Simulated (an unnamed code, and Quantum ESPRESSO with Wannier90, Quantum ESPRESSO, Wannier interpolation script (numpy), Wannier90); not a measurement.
# honeycomb GaAs sheet capped with I on both sides: Hall conductivities by two programs

Aim: run one cell of honeycomb GaAs sheet capped with I on both sides through two programs and see how far the Hall conductivities agree, and at what cost.

Program: unnamed code, and Quantum ESPRESSO with Wannier90. Level of theory: PBE, plane waves, spinors with spin–orbit coupling; Wannier interpolation. Results are calculated unless marked as measured.

**1. Set-up**

The cell holds 4 atoms: 1 Ga, 1 As and 2 I. Cell: a = 4.245 Å, b = 4.245 Å, c = 18.790 Å, α = 90.0°, β = 90.0°, γ = 120.0°. own sheet built from covalent radii, 13 A of vacuum; start for a relaxation. Vacuum lies along c.

 

**2. Coarse relaxation**

The built sheet is only a guess, so atoms and in-plane cell are relaxed first, cheaply: no spin–orbit coupling and a coarse mesh. The height of the cell is held.

input.yaml

```yaml
crystal:
  lattice:
    - [4.244949, 0.0, 0.0]
    - [-2.122474, 3.676234, 0.0]
    - [0.0, 0.0, 18.79]
  atoms:
    - { symbol: Ga, position: [0.33333333, 0.66666667, 0.51556679] }
    - { symbol: As, position: [0.66666667, 0.33333333, 0.48363491] }
    - { symbol: I, position: [0.33333333, 0.66666667, 0.65447046] }
    - { symbol: I, position: [0.66666667, 0.33333333, 0.34632783] }
kpoints:
  mp_grid: { grid: [5, 5, 1] }
scf:
  occupations: { method: fermi_dirac, width: 0.05 }
  max_iter: 100
  lower_state_search: "off"
hamiltonian:
  xc: pbe
  pseudopotentials: { kind: paw, paw: { folder: soft_1 } }
relax:
  adjacent_minimum: "off"
  f_tol: 0.05
  max_steps: 40
  cell: { fix: [c, alpha, beta] }
```

Launch:

```sh
dft run input.yaml --threads 4 --pin off --max-ram 10240MiB --backend cpu --events-out ev --progress --plain --runs-dir out
```

Numbers of over 12 decimals in the logs are rounded to 6 here.

Output:

```text
Engine: dft, aarch64-unknown-linux-gnu
Pseudopotentials: kind: paw
Pseudopotential: Ga, paw, valence charge 13, recommended cutoff 420 eV (normal), soft_1/Ga.paw
Pseudopotential: As, paw, valence charge 15, recommended cutoff 420 eV (normal), soft_1/As.paw
Pseudopotential: I, paw, valence charge 17, recommended cutoff 420 eV (normal), soft_1/I.paw
Functional definition: PBE
[...]
cell:  # Å, volume = 300.0942 Å³
    - [4.294377, -2.9203641017645625e-7, 0]
    - [-2.147188, 3.719039, 0]
    - [0, 0, 18.79]
  atoms:
    - { symbol: Ga, position: [0.333333, 0.666667, 0.518878] }
    - { symbol: As, position: [0.666667, 0.333333, 0.481924] }
    - { symbol: I, position: [0.333333, 0.666667, 0.654098] }
    - { symbol: I, position: [0.666667, 0.333333, 0.345100] }
[key lines of the parts left out:]
SCF converged after 7 iterations
Free energy (F): -23666.135335 eV
Fermi energy:    -0.270974 eV
P = ⅓ Tr σ = 0.0133 GPa (0.133 kbar)
```

Wall time 7.1 s (4 threads of Arm Neoverse V2, shared host); peak memory 0.6 GiB.

Step by step:

```
step  energy less that of the first step (eV)  largest force component (eV/Å)  pressure (GPa)  volume (Å³)
   1                                   0.0000                          0.7777            0.19       293.23
   2                                  -0.0377                          0.1575           -0.01       295.97
   3                                  -0.0420                          0.1065            0.10       299.36
   4                                  -0.0429                          0.0117            0.01       300.09
  5*                                  -0.0432                          0.0119            0.01       300.09
```

Relaxation steps marked * repeat the geometry before them on a plane-wave basis chosen anew for their cell, so energy and pressure can jump there.

Forces are held to the 6 operations that the run works with; a distortion that breaks them can't arise in this run.

```
cell as run  before  after  change
      a (Å)   4.245  4.294  +1.2 %
      b (Å)   4.245  4.294  +1.2 %
```

The atoms that moved most (Å, along periodic axes as changes of fractional coordinates times the final cell, across vacuum about the mean position):

```
atom     dx     dy      dz  length
 Ga1  0.000  0.000   0.062   0.062
 As2  0.000  0.000  -0.032   0.032
  I4  0.000  0.000  -0.023   0.023
  I3  0.000  0.000  -0.007   0.007
```

**3. Relaxation**

A finer mesh and a tighter force limit carry the relaxation on; a new start also renews the basis for the changed cell.

input.yaml, the sections that differ from step 2:

```yaml
crystal:
  lattice:
    - [4.2943765257, -2.92e-07, 0.0]
    - [-2.1471880099, 3.7190393107, 0.0]
    - [0.0, 0.0, 18.79]
  atoms:
    - { symbol: Ga, position: [0.3333333333, 0.6666666667, 0.5188777852] }
    - { symbol: As, position: [0.6666666667, 0.3333333333, 0.4819237149] }
    - { symbol: I, position: [0.3333333333, 0.6666666667, 0.6540981728] }
    - { symbol: I, position: [0.6666666667, 0.3333333333, 0.3451003171] }
kpoints:
  mp_grid: { grid: [7, 7, 1] }
relax:
  adjacent_minimum: "off"
  f_tol: 0.01
  max_steps: 60
  cell: { fix: [c, alpha, beta] }
# scf, hamiltonian: as in step 2
```

Output:

```text
[...]
Crystal: 4 atoms, lattice volume = 300.094 Å³
Basis set: ecut = 420 eV, 5853 PW (Γ), exchange–correlation on 60×60×256 points (8 copies of the dense FFT grid, shifted against one another)
Bands: 38, of which v1, the nominal top of the filled ones, is band 31 counted from 1 (30 counted from 0)
Symmetry: 6 space group operations
[...]
k-points: 8 of 49 (time reversal used)
[...]
--- Relaxed structure (5 steps of the walk, 5 accepted, 1 SCFs on fresh bases) ---
[...]
cell:  # Å, volume = 298.7591 Å³
    - [4.284813, -2.913903969789547e-7, 0]
    - [-2.142406, 3.710757, 0]
    - [0, 0, 18.79]
  atoms:
    - { symbol: Ga, position: [0.333333, 0.666667, 0.519509] }
    - { symbol: As, position: [0.666667, 0.333333, 0.481474] }
    - { symbol: I, position: [0.333333, 0.666667, 0.654339] }
    - { symbol: I, position: [0.666667, 0.333333, 0.344678] }
[key lines of the parts left out:]
SCF converged after 7 iterations
Free energy (F): -23666.149486 eV
Fermi energy:    -0.205805 eV
P = ⅓ Tr σ = -0.0049 GPa (-0.049 kbar)
```

It took 12 s on 4 threads; peak memory 0.64 GiB.

The steps of the relaxation:

```
step  energy less that of the first step (eV)  largest force component (eV/Å)  pressure (GPa)  volume (Å³)
   1                                   0.0000                          0.1055           -0.03       300.09
   2                                  -0.0002                          0.0565           -0.06       298.45
   3                                  -0.0010                          0.0341            0.00       298.93
   4                                  -0.0010                          0.0247            0.00       298.89
   5                                  -0.0011                          0.0035            0.00       298.76
  6*                                  -0.0010                          0.0035            0.00       298.76
```

Relaxation steps marked * repeat the geometry before them on a plane-wave basis chosen anew for their cell, so energy and pressure can jump there.

Forces are held to the 6 operations that the run works with; a distortion that breaks them can't arise in this run.

```
cell as run  before  after  change
      a (Å)   4.294  4.285  -0.2 %
      b (Å)   4.294  4.285  -0.2 %
```

The atoms that moved most (Å, along periodic axes as changes of fractional coordinates times the final cell, across vacuum about the mean position):

```
atom     dx     dy      dz  length
 Ga1  0.000  0.000   0.012   0.012
 As2  0.000  0.000  -0.008   0.008
  I4  0.000  0.000  -0.008   0.008
```

Final coordinates:

```xyz
4
Lattice="4.2848 0.0000 0.0000 -2.1424 3.7108 0.0000 0.0000 0.0000 18.7900" Properties=species:S:1:pos:R:3
Ga    0.0000    2.4738    9.7616
As    2.1424    1.2369    9.0469
I     0.0000    2.4738   12.2950
I     2.1424    1.2369    6.4765
```

**4. The state with spin–orbit coupling, the unnamed code**

Without spin–orbit coupling the spin Hall conductivity of a non-magnetic crystal vanishes, so the run uses two-component states. It also sets the energy scale for the windows of the Wannier step. A path through the zone is solved too, as a test for the model.

input.yaml

```yaml
crystal:
  lattice:
    - [4.284813262, -2.914e-07, 0.0]
    - [-2.1424063786, 3.710757281, 0.0]
    - [0.0, 0.0, 18.79]
  atoms:
    - { symbol: Ga, position: [0.3333333333, 0.6666666667, 0.5195089457] }
    - { symbol: As, position: [0.6666666667, 0.3333333333, 0.4814737472] }
    - { symbol: I, position: [0.3333333333, 0.6666666667, 0.654339476] }
    - { symbol: I, position: [0.6666666667, 0.3333333333, 0.344677821] }
kpoints:
  mp_grid: { grid: [6, 6, 1] }
  band_path:
    path:
      - [0.0, 0.0, 0.0]
      - [0.5, 0.0, 0.0]
      - [0.3333333333, 0.3333333333, 0.0]
      - [0.0, 0.0, 0.0]
    npoints: 15
scf:
  occupations: { method: fermi_dirac, width: 0.05 }
  n_extra_bands: 12
  max_iter: 120
  lower_state_search: "off"
  mixing: { preconditioner: resta }
hamiltonian:
  xc: pbe
  pseudopotentials: { kind: paw_fr, paw: { folder: soft_1 } }
magnetization:
  noncollinear: true
  spin_orbit: true
output:
  write_bands: true
  eigenvalues: true
checkpoint:
  write: ck
```

Output:

```text
[...]
non-collinear run that drives no moment, with spin-orbit: no starting moment large enough to seed its density (crystal.atoms[].spin), no starting occupations that ask for one, no magnetisation constraint and no magnetic field, so the semilocal B_xc is pinned to zero
Crystal: 4 atoms, lattice volume = 298.759 Å³
Basis set: ecut = 420 eV, 5829 PW (Γ)
[...]
k-point 0: bands = [... 58 lower, -0.4758, -0.4758, -0.3698, -0.3698, 0.0748, 0.0748, 1.2631, 1.2631, ... 8 higher]
  k-point 1: bands = [... 58 lower, -0.7742, -0.7724, -0.2875, -0.2621, 0.8631, 0.9070, 1.4696, 1.4978, ... 8 higher]
  k-point 2: bands = [... 58 lower, -1.1394, -1.1344, -0.5588, -0.5508, 1.0474, 1.0690, 1.6976, 1.7031, ... 8 higher]
  k-point 6: bands = [... 58 lower, -1.8175, -1.7010, -1.5624, -1.4929, 1.6496, 1.6979, 3.0166, 3.1217, ... 8 higher]
[key lines of the parts left out:]
SCF converged after 10 iterations
Magnetization: |M| = 0.0000 μB,  M = (+0.0000, +0.0000, +0.0000) μB
Free energy (F): -23672.481220 eV
Fermi energy:    -0.052042 eV
```

Elapsed: 65 s, on 4 threads; peak memory 1.9 GiB; 4.3 min of CPU time.

Read from the output:

```yaml
fermi_energy: -0.05204 eV
gap_the_smaller_of_mesh_and_path: 0.195 eV
```

The run, held to time reversal, converged; its Fermi energy lies at -0.05 eV on this program's zero.

**5. Topological invariants**

The run restarts from the converged density, follows the filled states over planes of the zone, and reads parities where the symmetry of the state allows it.

input.yaml: that of step 4 with these lines changed.

```diff
@@ -12,9 +12,2 @@
   mp_grid: { grid: [6, 6, 1] }
-  band_path:
-    path:
-      - [0.0, 0.0, 0.0]
-      - [0.5, 0.0, 0.0]
-      - [0.3333333333, 0.3333333333, 0.0]
-      - [0.0, 0.0, 0.0]
-    npoints: 15
 scf:
@@ -31,6 +24,5 @@
   spin_orbit: true
+checkpoint:
+  read: ck
 output:
-  write_bands: true
-  eigenvalues: true
-checkpoint:
-  write: ck
+  topological_invariants: true
```

Output:

```text
[...]
Crystal: 4 atoms, lattice volume = 298.759 Å³
Basis set: ecut = 420 eV, 5829 PW (Γ)
Bands: 74, of which v1, the nominal top of the filled ones, is band 62 counted from 1 (61 counted from 0)
Symmetry: 6 space group operations + 6 with time reversal
[...]
k-points: 7 of 36 (time reversal used)
[...]
--- Topological invariants of the lowest 62 bands, as many as the electrons (of this functional, at the state reached) ---
  two sampled axes: the sheet's index is ν = 1
  bands 62 and 63 are separated throughout the plane, as estimated from the states at the SCF's k-points
  smallest direct gap kept (no minimum is searched for): 0.2772 eV, known to 8.0e-4 eV, at k = (0.0208, 0.0417, 0.0000) in reciprocal vectors
  plane       ν
  k3 = 0      1
[key lines of the parts left out:]
Converged-ψ floor refinement (derivative, response, wavefunction or occupation consumer): ⟨swp⟩=8.3  Hψ=3748  notcnv=0
SCF converged after 3 iterations
Magnetization: |M| = 0.0000 μB,  M = (+0.0000, +0.0000, +0.0000) μB
Free energy (F): -23672.481220 eV
Fermi energy:    -0.052046 eV
```

It took 66 s on 4 threads; peak memory 1.8 GiB.

Planes of the zone:

```
normal   place  result
    b3  centre   ν = 1
```

The Z₂ index is 1: the filled bands are those of a quantum spin Hall system, with protected edge states across the direct gap.

**6. Overlaps and projections**

The dense sums are done on a tight-binding model made from this coarse mesh. The frozen window covers the Fermi energy, where the model has to be best; the outer window reaches high to give the trial orbitals states to project on.

Trial orbitals: Ga 4s, Ga 4p, As 4s, As 4p, I 5s and I 5p (32 spinor functions). The windows are counted from -0.02 eV, midway between the highest filled and the lowest empty state of the run before: outer to 11.0 eV above it, frozen to 3.1 eV.

input.yaml: that of step 5 with these lines changed.

```diff
@@ -27,2 +27,12 @@
 output:
-  topological_invariants: true
+  wannier:
+    kmesh: [4, 4, 1]
+    projections:
+      - { species: Ga, l: s, shell: 4 }
+      - { species: Ga, l: p, shell: 4 }
+      - { species: As, l: s, shell: 4 }
+      - { species: As, l: p, shell: 4 }
+      - { species: I, l: s, shell: 5 }
+      - { species: I, l: p, shell: 5 }
+    seedname: w
+    disentanglement: { window: [-13.56, 10.95], frozen_window: [-13.56, 3.07] }
```

Output:

```text
[...]
Crystal: 4 atoms, lattice volume = 298.759 Å³
Basis set: ecut = 420 eV, 5829 PW (Γ)
Bands: 74, of which v1, the nominal top of the filled ones, is band 62 counted from 1 (61 counted from 0)
Symmetry: 6 space group operations + 6 with time reversal
[...]
k-points: 7 of 36 (time reversal used)
Projection manifold: j_resolved (fully-relativistic pseudo-atomic orbitals)
[...]
k-point 0: bands = [... 58 lower, -0.4758, -0.4758, -0.3698, -0.3698, 0.0748, 0.0748, 1.2631, 1.2631, ... 8 higher]
  k-point 1: bands = [... 58 lower, -0.7742, -0.7724, -0.2875, -0.2621, 0.8631, 0.9069, 1.4696, 1.4978, ... 8 higher]
  k-point 2: bands = [... 58 lower, -1.1394, -1.1344, -0.5588, -0.5508, 1.0473, 1.0690, 1.6976, 1.7031, ... 8 higher]
  k-point 6: bands = [... 58 lower, -1.8175, -1.7010, -1.5624, -1.4929, 1.6496, 1.6979, 3.0165, 3.1216, ... 8 higher]
[key lines of the parts left out:]
SCF converged after 3 iterations
Magnetization: |M| = 0.0000 μB,  M = (+0.0000, +0.0000, +0.0000) μB
Free energy (F): -23672.481220 eV
Fermi energy:    -0.052046 eV
```

Wall time 83 s (4 threads); peak memory 2 GiB; 5.4 min of CPU time.

The run warns that some states missed the solver's threshold; the test on the path below shows whether that reached the model.

The run wrote the overlaps, projections and energies for the next step.

**7. Sums over the zone**

The spin Berry curvature peaks sharply where spin–orbit coupling splits states near the Fermi energy, so the sum is repeated on finer meshes, and a temperature smooths the occupation step.

A script picks the subspace from the projections, lowers the spread by a short descent, and takes spin and orbital operators from the orthonormalised projections. Pairs of states closer than 0.02 eV are damped in the spin and orbital sums (the key broadening serves the optics alone). Meshes are rounded to multiples of the Wannier mesh, and the results are averaged over the point group, which imposes its zeros and equalities. The tops of the windows are set anew from the energies on the Wannier mesh. The cell holds 18.8 Å along the normal, vacuum included. Logs give S/cm of that cell; tables and results give the sheet's conductance, and components with a current or field along the normal have no meaning.

berry.in

```
seed = w
model = projections
fermi_energy = -0.02278
temperature = 100
threads = 4
meshes = 44 44 1  96 96 1  140 140 1
reduce_mesh = true
outer_window = -13.56 10.58
frozen_window = -13.56 3.07
subspace_iterations = 15
spread_steps = 150
start = atomic
broadening = 0.1
plane = -0.5 -0.5 -0.0  1 0 0  0 1 0
plane_points = 61
bands_file = bands.tsv
path = 0 0 0  0.5 0 -0  0.33333333 0.33333333 -0  0 0 0
check_window = 1.6
```

Launch:

```sh
python berry.py berry.in
```

Output:

```text
Wannier interpolation of Berry-phase quantities

 bands 106, functions 32, k-points 16 (4 4 1), neighbours 8
 states in the outer window: 60 to 64; frozen: 26 to 26
 subspace: Omega_I = 46.1627 A^2 after 15 iterations; least singular value of the projections 4.34e-01; spread descent 150 steps; share on the trial orbitals 0.9868
 total spread 54.6964 A^2
   n      centre (A)                     spread (A^2)
   1   -0.6687    2.8671   10.0187     2.0866
   2   -0.6687    2.8671   10.0187     2.0866
   3    0.0005    2.4736    8.9394     2.1261
   4    0.0004    2.4736    8.9394     2.1261
   5    0.6746    2.8556   10.0179     2.0898
   6    0.6746    2.8556   10.0179     2.0897
[...]
sums are averaged over 12 operations of the point group (6 with time reversal)

 bands on the path within 1.6 eV of the Fermi level: miss against the run's own, r.m.s. 11.2 meV, largest 61 meV (621 levels)
 model ready after 4 s

 anomalous Hall conductivity at the Fermi level (S/cm)
   mesh            T = 0: yz          zx          xy    |  T: yz          zx          xy       seconds   points summed
   44   44    1          0.0         0.0         0.0  |         0.0         0.0         0.0       1.2      1936
   96   96    1          0.0         0.0         0.0  |         0.0         0.0         0.0       0.7       976
  140  140    1          0.0         0.0         0.0  |         0.0         0.0         0.0       1.2      1920
 mesh 44 44 1: spin Hall z:xy x:yz y:zx     203.3       2.4     -15.3; orbital     -74.6       4.2     -73.8; Nernst   0.000   0.000   0.000
 mesh 96 96 1: spin Hall z:xy x:yz y:zx     206.5       2.4     -15.4; orbital     -73.9       4.1     -73.3; Nernst   0.000   0.000   0.000
 mesh 140 140 1: spin Hall z:xy x:yz y:zx     206.5       2.4     -15.4; orbital     -73.9       4.1     -73.3; Nernst   0.000   0.000   0.000
 largest part removed by the averaging on the shifted mesh 44 44 1 (noise of model and mesh): ahc 0, shc 1, ohc 1

 at the Fermi level, T = 100 K: states below 22.000, density of states 0.000 /eV a cell
[...]
plasma energies xx yy zz (eV):    0.002    0.002    0.000
[...]
spin Hall conductivity ((hbar/e) S/cm); rows current, columns field
   x       -10.8        0.0        0.0
             0.0       10.8        2.4
             0.0       15.4        0.0
   y         0.0       10.8       -2.4
            10.8        0.0        0.0
           -15.4        0.0        0.0
   z         0.0      206.5        0.0
          -206.5        0.0        0.0
             0.0        0.0        0.0
 orbital (atom-centred) Hall conductivity ((hbar/e) S/cm); rows current, columns field
   x        -0.8        0.0        0.0
             0.0        0.8        4.1
             0.0       73.3        0.0
   y         0.0        0.8       -4.1
             0.8        0.0        0.0
           -73.3        0.0        0.0
   z         0.0      -73.9        0.0
            73.9        0.0        0.0
             0.0        0.0        0.0
[...]
curvature map on 61 x 61 points: largest |Omega| x y z (A^2)        8.1        8.0       23.4

 done after 9 s
```

Wall time 9.5 s (4 threads); peak memory 0.16 GiB; 18 s of CPU time.

The model follows the run's bands within 1.6 eV of the Fermi energy to 11 meV r.m.s. and 61 meV at worst, inside the 50 and 400 meV that were set as limits.

On the meshes from coarse to fine the spin Hall component z:xy at 100 K reads 0.986, 1.002 and 1.002 (hbar/e) e²/h. The last step changes it by under 1 %, so at the Fermi energy the sum has settled for this model.

T = 100 K, mesh [140, 140, 1]. Table of spin Hall conductivity, z:xy by shift of the Fermi energy, zero at the neutral filling:

shift of the Fermi energy (eV), spin Hall conductivity, z:xy ((hbar/e) e²/h) and a bar from the least value:
```
    -1.50       0.53 ##################
    -1.40       0.57 ###################
    -1.30       0.60 ####################
    -1.20       0.72 #######################
    -1.10       0.72 #######################
    -1.00       0.63 #####################
    -0.90       0.53 ##################
    -0.80       0.40 ###############
    -0.65       0.18 #########
    -0.55       0.27 ############
    -0.45       0.70 ######################
    -0.35       0.60 ####################
    -0.25       0.39 ###############
    -0.15       0.54 ##################
    -0.05       1.00 ##############################
     0.00       1.00 ##############################
     0.05       1.00 ##############################
     0.15       0.70 ######################
     0.25       0.27 ############
     0.35       0.08 #######
     0.45      -0.01 #####
     0.55      -0.07 ###
     0.65      -0.10 ##
     0.80      -0.16 #
     0.90      -0.19 
     1.00      -0.12 ##
     1.10       0.19 ##########
     1.20       0.36 ##############
     1.30       0.43 ################
     1.40       0.44 ################
     1.50       0.28 ############
```

[end of part 1 of 2]

[Logs and program files are shortened in this print: banners, set-up blocks, solver, clock and traceback lines can be left out without a mark of their own.]

[Logs are printed without paths, hosts, clocks, repeated set-up lines and the standing remarks that a program may print on its own settings, such as how far it seeks lower states.]

[Hosts, paths, dates, database ids (printed as entryN), source tags and the programs' standing remarks are cut or masked in the printed files.]

[Where a cell is said to come from a database of computed structures, the database is the Materials Project.]

[Lattice constants of own cells that a recipe calls measured were typed without a cited source.]

[This study's Quantum ESPRESSO runs used version 7.5.]
